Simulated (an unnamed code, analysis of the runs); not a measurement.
# From contact to tunnelling in a linear Zr chain, part 2 of 3

Wanted: the passage from contact to tunnelling in a linear Zr chain.

unnamed code; DFT PBE, plane waves, PAW; relaxation of a chain's period (the session's first sound run).

So far, conductance of the junction (G₀): step 4 (transmission, stretch of the bond -0.2 Å) 4.58; step 5 (stretch of the bond 0.3 Å) 4.15.

## Step 7: Transmission, stretch of the bond 0.7 Å

This step: DFT PBE, plane waves, PAW; transmission of a junction in a chain (unnamed code).

The bond is now opened by 0.7 Å, the other bonds kept.

The cell differs from the one that the last finished run ended in (c 30.762 → 31.162 Å).

Input file input.yaml:

```yaml
crystal:
  lattice:
    - [7.5, 0.0, 0.0]
    - [0.0, 7.5, 0.0]
    - [0.0, 0.0, 31.1623865926]
  atoms:
    - { symbol: Zr, position: [0.5, 0.5, 0.0], spin: 0.24 }
    - { symbol: Zr, position: [0.5, 0.5, 0.081461419], spin: 0.24 }
    - { symbol: Zr, position: [0.5, 0.5, 0.162922837], spin: 0.24 }
    - { symbol: Zr, position: [0.5, 0.5, 0.244384256], spin: 0.24 }
    - { symbol: Zr, position: [0.5, 0.5, 0.325845674], spin: 0.24 }
    - { symbol: Zr, position: [0.5, 0.5, 0.407307093], spin: 0.24 }
    - { symbol: Zr, position: [0.5, 0.5, 0.511231489], spin: 0.24 }
    - { symbol: Zr, position: [0.5, 0.5, 0.592692907], spin: 0.24 }
    - { symbol: Zr, position: [0.5, 0.5, 0.674154326], spin: 0.24 }
    - { symbol: Zr, position: [0.5, 0.5, 0.755615744], spin: 0.24 }
    - { symbol: Zr, position: [0.5, 0.5, 0.837077163], spin: 0.24 }
    - { symbol: Zr, position: [0.5, 0.5, 0.918538581], spin: 0.24 }
magnetization:
  spin_polarized: true
kpoints:
  mp_grid: { grid: [1, 1, 4] }
scf:
  occupations: { method: fermi_dirac, width: 0.05 }
hamiltonian:
  xc: pbe
output:
  transmission:
    e_range: [-2, 2]
    de: 0.035
    kmesh: [1, 1]
    reduced_basis: true
    leads: [[11, 0]]
  dos: { projected: true, e_range: [-4, 3] }
  write_potential: true
  write_density: true
  volumetric_format: npy
```

Command:

```
> dft run input.yaml --threads 4 --pin off --max-ram 8192MiB --backend cpu --events-out ev --progress --plain --runs-dir out
```

Run time: 1.8 min. Hardware: 4 threads of AMD EPYC 7R43, shared host; peak memory 3.5 GiB; 6.6 min of CPU time.

The conductance is 2.24 G₀, with 6 spin-up and 4 spin-down channels open in the lead. The conductance is 0.54 times that of the last run that gave one. The lead's Hamiltonian steps by 190.9 meV, which the program calls too much for a lead. The largest term of the program's error estimate is 51 %.

## Step 8: Transmission, stretch of the bond 1.2 Å

The bond is now opened by 1.2 Å, the other bonds kept.

The cell differs from the one that the last finished run ended in (c 31.162 → 31.662 Å).

input.yaml, the sections that differ from step 7:

```yaml
crystal:
  lattice:
    - [7.5, 0.0, 0.0]
    - [0.0, 7.5, 0.0]
    - [0.0, 0.0, 31.6623865926]
  atoms:
    - { symbol: Zr, position: [0.5, 0.5, 0.0], spin: 0.24 }
    - { symbol: Zr, position: [0.5, 0.5, 0.080175012], spin: 0.24 }
    - { symbol: Zr, position: [0.5, 0.5, 0.160350023], spin: 0.24 }
    - { symbol: Zr, position: [0.5, 0.5, 0.240525035], spin: 0.24 }
    - { symbol: Zr, position: [0.5, 0.5, 0.320700047], spin: 0.24 }
    - { symbol: Zr, position: [0.5, 0.5, 0.400875059], spin: 0.24 }
    - { symbol: Zr, position: [0.5, 0.5, 0.51894993], spin: 0.24 }
    - { symbol: Zr, position: [0.5, 0.5, 0.599124941], spin: 0.24 }
    - { symbol: Zr, position: [0.5, 0.5, 0.679299953], spin: 0.24 }
    - { symbol: Zr, position: [0.5, 0.5, 0.759474965], spin: 0.24 }
    - { symbol: Zr, position: [0.5, 0.5, 0.839649977], spin: 0.24 }
    - { symbol: Zr, position: [0.5, 0.5, 0.919824988], spin: 0.24 }
# magnetization, kpoints, scf, hamiltonian, output: as in step 7
```

Elapsed: 1.9 min, on 4 threads; peak memory 3.6 GiB.

The transmission by energy, zero at the Fermi level:

| energy (eV) | spin up | spin down |
| --- | --- | --- |
| -2.000 | 1.000 | 0.591 |
| -1.895 | 0.999 | 0.577 |
| -1.790 | 0.994 | 0.517 |
| -1.685 | 0.952 | 0.510 |
| -1.615 | 0.916 | 0.546 |
| -1.510 | 0.949 | 0.663 |
| -1.405 | 1.17 | 0.835 |
| -1.300 | 1.29 | 0.987 |
| -1.195 | 1.23 | 1.02 |
| -1.090 | 1.22 | 1.02 |
| -0.985 | 1.33 | 1.02 |
| -0.915 | 1.39 | 1.03 |
| -0.810 | 1.41 | 1.05 |
| -0.705 | 1.46 | 1.06 |
| -0.635 | 1.49 | 1.11 |
| -0.600 | 1.48 | 1.13 |
| -0.495 | 1.33 | 1.11 |
| -0.390 | 1.18 | 0.940 |
| -0.285 | 1.13 | 0.774 |
| -0.215 | 2.08 | 0.716 |
| -0.110 | 1.35 | 0.716 |
| -0.005 | 1.29 | 0.817 |
| 0.100 | 1.55 | 1.02 |
| 0.205 | 1.53 | 1.30 |
| 0.310 | 1.70 | 1.65 |
| 0.380 | 1.78 | 1.95 |
| 0.415 | 1.70 | 2.07 |
| 0.485 | 1.51 | 2.31 |
| 0.590 | 1.48 | 2.48 |
| 0.625 | 1.50 | 2.48 |
| 0.695 | 1.56 | 2.37 |
| 0.765 | 1.59 | 2.11 |
| 0.800 | 1.59 | 1.99 |
| 0.905 | 1.52 | 1.73 |
| 1.010 | 1.42 | 1.68 |
| 1.115 | 1.38 | 1.87 |
| 1.185 | 1.41 | 2.12 |
| 1.290 | 1.68 | 2.38 |
| 1.325 | 1.81 | 2.43 |
| 1.395 | 1.33 | 2.51 |
| 1.500 | 1.12 | 2.17 |
| 1.605 | 1.12 | 1.37 |
| 1.710 | 1.13 | 1.35 |
| 1.815 | 1.11 | 1.37 |
| 1.885 | 1.09 | 1.41 |

The conductance is 1.09 G₀, with 6 spin-up and 4 spin-down channels open in the lead. The conductance is 0.49 times that of the last run that gave one. The lead's Hamiltonian steps by 227.3 meV, which the program calls too much for a lead. The largest term of the program's error estimate is 49 %.

## Step 9: The open system, stretch of the bond 1.8 Å

The bond is now opened by 1.8 Å, the other bonds kept.

The cell differs from the one that the last finished run ended in (c 31.662 → 32.262 Å).

Input file input.yaml:

```yaml
crystal:
  lattice:
    - [7.5, 0.0, 0.0]
    - [0.0, 7.5, 0.0]
    - [0.0, 0.0, 32.2623865926]
  atoms:
    - { symbol: Zr, position: [0.5, 0.5, 0.0], spin: 0.24 }
    - { symbol: Zr, position: [0.5, 0.5, 0.078683956], spin: 0.24 }
    - { symbol: Zr, position: [0.5, 0.5, 0.157367913], spin: 0.24 }
    - { symbol: Zr, position: [0.5, 0.5, 0.236051869], spin: 0.24 }
    - { symbol: Zr, position: [0.5, 0.5, 0.314735825], spin: 0.24 }
    - { symbol: Zr, position: [0.5, 0.5, 0.393419781], spin: 0.24 }
    - { symbol: Zr, position: [0.5, 0.5, 0.527896262], spin: 0.24 }
    - { symbol: Zr, position: [0.5, 0.5, 0.606580219], spin: 0.24 }
    - { symbol: Zr, position: [0.5, 0.5, 0.685264175], spin: 0.24 }
    - { symbol: Zr, position: [0.5, 0.5, 0.763948131], spin: 0.24 }
    - { symbol: Zr, position: [0.5, 0.5, 0.842632087], spin: 0.24 }
    - { symbol: Zr, position: [0.5, 0.5, 0.921316044], spin: 0.24 }
magnetization:
  spin_polarized: true
kpoints:
  mp_grid: { grid: [1, 1, 4] }
scf:
  occupations: { method: fermi_dirac, width: 0.05 }
hamiltonian:
  xc: pbe
output:
  transmission:
    e_range: [-2, 2]
    de: 0.035
    kmesh: [1, 1]
    reduced_basis: true
    leads: [[11, 0]]
  dos: { projected: true, e_range: [-4, 3] }
  write_potential: true
  write_density: true
  volumetric_format: npy
  elf: true
```

Elapsed: 1.8 min, on 4 threads; peak memory 3.6 GiB; 6.7 min of CPU time.

The conductance is 0.872 G₀, with 6 spin-up and 4 spin-down channels open in the lead. The conductance is 0.80 times that of the last run that gave one. The lead's Hamiltonian steps by 218.7 meV, which the program calls too much for a lead. The largest term of the program's error estimate is 38 %.

## Step 10: Landauer integrals

This step: Landauer integrals over the computed T(E), interpolated linearly between its energies (analysis of the runs above).

This step gave:

- conductance at 300 K, interpolated from T(E): 0.8726 G₀
- thermopower at 300 K: -7.651 μV/K
- Lorenz number over L0: 1.012
- spin polarisation of the transmission: 6.194 %

T(E) held rigid; rough near sharp steps of T(E). Conductance at 300 K against shift of the leads' level:

| shift of the leads' level (eV) | conductance at 300 K (G₀) |
| --- | --- |
| -1.6 | 0.360 |
| -1.4 | 0.478 |
| -1.2 | 0.768 |
| -1.0 | 0.858 |
| -0.8 | 0.707 |
| -0.6 | 0.707 |
| -0.4 | 0.778 |
| -0.2 | 0.845 |
| 0.0 | 0.873 |
| 0.2 | 1.05 |
| 0.4 | 1.16 |
| 0.6 | 1.26 |
| 0.8 | 1.22 |
| 1.0 | 1.15 |
| 1.2 | 1.20 |
| 1.4 | 1.27 |
| 1.6 | 1.08 |

T(E) held rigid; rough near sharp steps of T(E). The thermopower at 300 K by shift of the leads' level:

| shift of the leads' level (eV) | thermopower at 300 K (μV/K) |
| --- | --- |
| -1.65 | 4.57 |
| -1.55 | -5.00 |
| -1.40 | -19.1 |
| -1.30 | -18.0 |
| -1.20 | -11.4 |
| -1.10 | -3.84 |
| -0.95 | 5.48 |
| -0.85 | 8.69 |
| -0.75 | 3.58 |
| -0.65 | -3.55 |
| -0.50 | -4.05 |
| -0.40 | 0.642 |
| -0.30 | -2.97 |
| -0.15 | 3.67 |
| -0.05 | -5.73 |
| 0.05 | -8.12 |
| 0.15 | -5.63 |
| 0.30 | -3.76 |
| 0.40 | -2.42 |
| 0.50 | -3.63 |
| 0.65 | -0.103 |
| 0.75 | 2.46 |
| 0.85 | 2.71 |
| 0.95 | 1.58 |
| 1.10 | -1.60 |
| 1.20 | -3.57 |
| 1.30 | -2.60 |
| 1.40 | 2.69 |
| 1.55 | 6.58 |
| 1.65 | 1.16 |

The two levels move by half the bias each and T(E) is held rigid. Table of current from the zero-bias T(E) by bias:

| bias (V) | current from the zero-bias T(E) (μA) |
| --- | --- |
| 0.000 | 0 |
| 0.100 | 6.77 |
| 0.200 | 13.6 |
| 0.300 | 20.6 |
| 0.400 | 27.9 |
| 0.500 | 35.2 |
| 0.600 | 42.5 |
| 0.700 | 49.9 |
| 0.800 | 57.3 |
| 0.900 | 64.9 |
| 1.000 | 72.5 |
| 1.100 | 80.1 |
| 1.200 | 87.8 |
| 1.300 | 95.4 |
| 1.400 | 103 |
| 1.500 | 110 |
| 1.600 | 118 |
| 1.700 | 125 |
| 1.800 | 133 |
| 1.900 | 141 |
| 2.000 | 148 |

The thermopower is -7.65 μV/K. The Lorenz ratio is 1.01, where the Wiedemann-Franz law gives 1. Moving the level by up to 0.1 eV either way gives -8.1 to -1.8 μV/K.

## Step 11: Transmission, stretch of the bond 2.5 Å

This step: DFT PBE, plane waves, PAW; transmission of a junction in a chain (unnamed code).

The bond is now opened by 2.5 Å, the other bonds kept.

The cell differs from the one that the last finished run ended in (c 32.262 → 32.962 Å).

Input file input.yaml:

```yaml
crystal:
  lattice:
    - [7.5, 0.0, 0.0]
    - [0.0, 7.5, 0.0]
    - [0.0, 0.0, 32.9623865926]
  atoms:
    - { symbol: Zr, position: [0.5, 0.5, 0.0], spin: 0.24 }
    - { symbol: Zr, position: [0.5, 0.5, 0.077012998], spin: 0.24 }
    - { symbol: Zr, position: [0.5, 0.5, 0.154025996], spin: 0.24 }
    - { symbol: Zr, position: [0.5, 0.5, 0.231038994], spin: 0.24 }
    - { symbol: Zr, position: [0.5, 0.5, 0.308051992], spin: 0.24 }
    - { symbol: Zr, position: [0.5, 0.5, 0.385064991], spin: 0.24 }
    - { symbol: Zr, position: [0.5, 0.5, 0.537922011], spin: 0.24 }
    - { symbol: Zr, position: [0.5, 0.5, 0.614935009], spin: 0.24 }
    - { symbol: Zr, position: [0.5, 0.5, 0.691948008], spin: 0.24 }
    - { symbol: Zr, position: [0.5, 0.5, 0.768961006], spin: 0.24 }
    - { symbol: Zr, position: [0.5, 0.5, 0.845974004], spin: 0.24 }
    - { symbol: Zr, position: [0.5, 0.5, 0.922987002], spin: 0.24 }
magnetization:
  spin_polarized: true
kpoints:
  mp_grid: { grid: [1, 1, 4] }
scf:
  occupations: { method: fermi_dirac, width: 0.05 }
hamiltonian:
  xc: pbe
output:
  transmission:
    e_range: [-2, 2]
    de: 0.035
    kmesh: [1, 1]
    reduced_basis: true
    leads: [[11, 0]]
  dos: { projected: true, e_range: [-4, 3] }
  write_potential: true
  write_density: true
  volumetric_format: npy
```

Run time: 2.2 min. Hardware: 4 threads; peak memory 3.7 GiB.

Transmission against energy, zero at the Fermi level:

| energy (eV) | spin up | spin down |
| --- | --- | --- |
| -2.000 | 0.113 | 0.0293 |
| -1.895 | 0.199 | 0.0348 |
| -1.790 | 0.235 | 0.0324 |
| -1.685 | 0.218 | 0.0322 |
| -1.615 | 0.203 | 0.0347 |
| -1.510 | 0.201 | 0.0444 |
| -1.405 | 0.236 | 0.0659 |
| -1.300 | 0.318 | 0.110 |
| -1.195 | 0.436 | 0.185 |
| -1.090 | 0.506 | 0.273 |
| -0.985 | 0.442 | 0.350 |
| -0.915 | 0.359 | 0.381 |
| -0.810 | 0.262 | 0.353 |
| -0.705 | 0.221 | 0.338 |
| -0.600 | 0.214 | 0.394 |
| -0.495 | 0.223 | 0.550 |
| -0.390 | 0.253 | 0.802 |
| -0.285 | 0.311 | 0.981 |
| -0.215 | 0.432 | 1.00 |
| -0.110 | 0.462 | 0.997 |
| -0.005 | 0.556 | 1.01 |
| 0.100 | 0.637 | 0.982 |
| 0.205 | 0.690 | 0.892 |
| 0.310 | 0.734 | 0.822 |
| 0.415 | 0.767 | 0.819 |
| 0.485 | 0.787 | 0.850 |
| 0.590 | 0.826 | 0.911 |
| 0.695 | 0.867 | 0.951 |
| 0.800 | 0.900 | 0.968 |
| 0.905 | 0.919 | 0.979 |
| 1.010 | 0.927 | 0.991 |
| 1.115 | 0.927 | 1.01 |
| 1.185 | 0.926 | 1.02 |
| 1.290 | 0.926 | 1.05 |
| 1.395 | 0.907 | 1.06 |
| 1.430 | 0.896 | 1.06 |
| 1.500 | 0.892 | 1.04 |
| 1.605 | 0.892 | 1.00 |
| 1.710 | 0.900 | 1.01 |
| 1.815 | 0.913 | 1.01 |
| 1.885 | 0.923 | 1.02 |

The conductance is 0.781 G₀, with 6 spin-up and 4 spin-down channels open in the lead. The conductance is 0.90 times that of the last run that gave one. The lead's Hamiltonian steps by 185.7 meV, which the program calls too much for a lead. The largest term of the program's error estimate is 14 %.

## Step 12: Transmission, stretch of the bond 3.3 Å

The bond is now opened by 3.3 Å, the other bonds kept.

The cell differs from the one that the last finished run ended in (c 32.962 → 33.762 Å).

input.yaml, the sections that differ from step 11:

```yaml
crystal:
  lattice:
    - [7.5, 0.0, 0.0]
    - [0.0, 7.5, 0.0]
    - [0.0, 0.0, 33.7623865926]
  atoms:
    - { symbol: Zr, position: [0.5, 0.5, 0.0], spin: 0.24 }
    - { symbol: Zr, position: [0.5, 0.5, 0.075188175], spin: 0.24 }
    - { symbol: Zr, position: [0.5, 0.5, 0.150376349], spin: 0.24 }
    - { symbol: Zr, position: [0.5, 0.5, 0.225564524], spin: 0.24 }
    - { symbol: Zr, position: [0.5, 0.5, 0.300752698], spin: 0.24 }
    - { symbol: Zr, position: [0.5, 0.5, 0.375940873], spin: 0.24 }
    - { symbol: Zr, position: [0.5, 0.5, 0.548870953], spin: 0.24 }
    - { symbol: Zr, position: [0.5, 0.5, 0.624059127], spin: 0.24 }
    - { symbol: Zr, position: [0.5, 0.5, 0.699247302], spin: 0.24 }
    - { symbol: Zr, position: [0.5, 0.5, 0.774435476], spin: 0.24 }
    - { symbol: Zr, position: [0.5, 0.5, 0.849623651], spin: 0.24 }
    - { symbol: Zr, position: [0.5, 0.5, 0.924811825], spin: 0.24 }
# magnetization, kpoints, scf, hamiltonian, output: as in step 11
```

Wall time 2.3 min (4 threads); peak memory 3.8 GiB; 8.4 min of CPU time.

The conductance is 0.427 G₀, with 6 spin-up and 4 spin-down channels open in the lead. The conductance is 0.55 times that of the last run that gave one. The lead's Hamiltonian steps by 154.3 meV, which the program calls too much for a lead. The largest term of the program's error estimate is 45 %.

## Step 13: The open system, stretch of the bond 4.2 Å

The bond is now opened by 4.2 Å, the other bonds kept.

The cell differs from the one that the last finished run ended in (c 33.762 → 34.662 Å).

input.yaml, the sections that differ from step 12:

```yaml
crystal:
  lattice:
    - [7.5, 0.0, 0.0]
    - [0.0, 7.5, 0.0]
    - [0.0, 0.0, 34.6623865926]
  atoms:
    - { symbol: Zr, position: [0.5, 0.5, 0.0], spin: 0.24 }
    - { symbol: Zr, position: [0.5, 0.5, 0.073235933], spin: 0.24 }
    - { symbol: Zr, position: [0.5, 0.5, 0.146471866], spin: 0.24 }
    - { symbol: Zr, position: [0.5, 0.5, 0.219707798], spin: 0.24 }
    - { symbol: Zr, position: [0.5, 0.5, 0.292943731], spin: 0.24 }
    - { symbol: Zr, position: [0.5, 0.5, 0.366179664], spin: 0.24 }
    - { symbol: Zr, position: [0.5, 0.5, 0.560584403], spin: 0.24 }
    - { symbol: Zr, position: [0.5, 0.5, 0.633820336], spin: 0.24 }
    - { symbol: Zr, position: [0.5, 0.5, 0.707056269], spin: 0.24 }
    - { symbol: Zr, position: [0.5, 0.5, 0.780292202], spin: 0.24 }
    - { symbol: Zr, position: [0.5, 0.5, 0.853528134], spin: 0.24 }
    - { symbol: Zr, position: [0.5, 0.5, 0.926764067], spin: 0.24 }
# magnetization, kpoints, scf, hamiltonian, output: as in step 12
```

It took 2.4 min on 4 threads; peak memory 3.9 GiB; 8.9 min of CPU time.

Transmission against energy, zero at the Fermi level:

| energy (eV) | spin up | spin down |
| --- | --- | --- |
| -2.000 | 0.00330 | 5.7e-4 |
| -1.895 | 0.00624 | 7.1e-4 |
| -1.790 | 0.00845 | 7.2e-4 |
| -1.685 | 0.00899 | 7.7e-4 |
| -1.615 | 0.00908 | 8.7e-4 |
| -1.510 | 0.00986 | 0.00117 |
| -1.405 | 0.0124 | 0.00181 |
| -1.300 | 0.0178 | 0.00312 |
| -1.195 | 0.0273 | 0.00561 |
| -1.090 | 0.0343 | 0.00921 |
| -0.985 | 0.0309 | 0.0130 |
| -0.915 | 0.0254 | 0.0151 |
| -0.810 | 0.0190 | 0.0158 |
| -0.705 | 0.0163 | 0.0166 |
| -0.600 | 0.0166 | 0.0204 |
| -0.495 | 0.0191 | 0.0304 |
| -0.390 | 0.0241 | 0.0538 |
| -0.285 | 0.0324 | 0.101 |
| -0.215 | 0.0408 | 0.143 |
| -0.110 | 0.0542 | 0.183 |
| -0.005 | 0.0702 | 0.165 |
| 0.100 | 0.0858 | 0.126 |
| 0.205 | 0.0997 | 0.102 |
| 0.310 | 0.114 | 0.0967 |
| 0.415 | 0.131 | 0.105 |
| 0.485 | 0.144 | 0.116 |
| 0.590 | 0.169 | 0.141 |
| 0.695 | 0.198 | 0.173 |
| 0.800 | 0.229 | 0.209 |
| 0.905 | 0.258 | 0.244 |
| 1.010 | 0.283 | 0.274 |
| 1.115 | 0.303 | 0.297 |
| 1.185 | 0.313 | 0.309 |
| 1.290 | 0.326 | 0.325 |
| 1.395 | 0.339 | 0.344 |
| 1.500 | 0.356 | 0.367 |
| 1.605 | 0.380 | 0.393 |
| 1.710 | 0.413 | 0.420 |
| 1.815 | 0.451 | 0.442 |
| 1.885 | 0.479 | 0.452 |

The conductance is 0.116 G₀, with 6 spin-up and 4 spin-down channels open in the lead. The conductance is 0.27 times that of the last run that gave one. The lead's Hamiltonian steps by 139.2 meV, which the program calls too much for a lead. The largest term of the program's error estimate is 49 %.

## Step 14: Side by side

Times are for 4 threads of AMD EPYC 7R43, shared host. Results by setting:

| no. | stretch of the bond (Å) | conductance at 300 K (G₀) | time | memory (GiB) |
| --- | --- | --- | --- | --- |
| 1 | -0.2 | 4.580 | 94 s | 3.5 |
| 2 | 0.3 | 4.147 | 98 s | 3.5 |
| 3 | 0.7 | 2.235 | 1.8 min | 3.5 |
| 4 | 1.2 | 1.086 | 1.9 min | 3.6 |
| 5 | 1.8 | 0.8722 | 1.8 min | 3.6 |
| 6 | 2.5 | 0.7812 | 2.2 min | 3.7 |
| 7 | 3.3 | 0.4267 | 2.3 min | 3.8 |
| 8 | 4.2 | 0.1163 | 2.4 min | 3.9 |

(Continued in part 3 of 3.)

[Logs are printed without paths, hosts, clocks, repeated set-up lines and the standing remarks that a program may print on its own settings, such as how far it seeks lower states.]

[Hosts, paths, dates, database ids (printed as entryN), source tags and the programs' standing remarks are cut or masked in the printed files.]
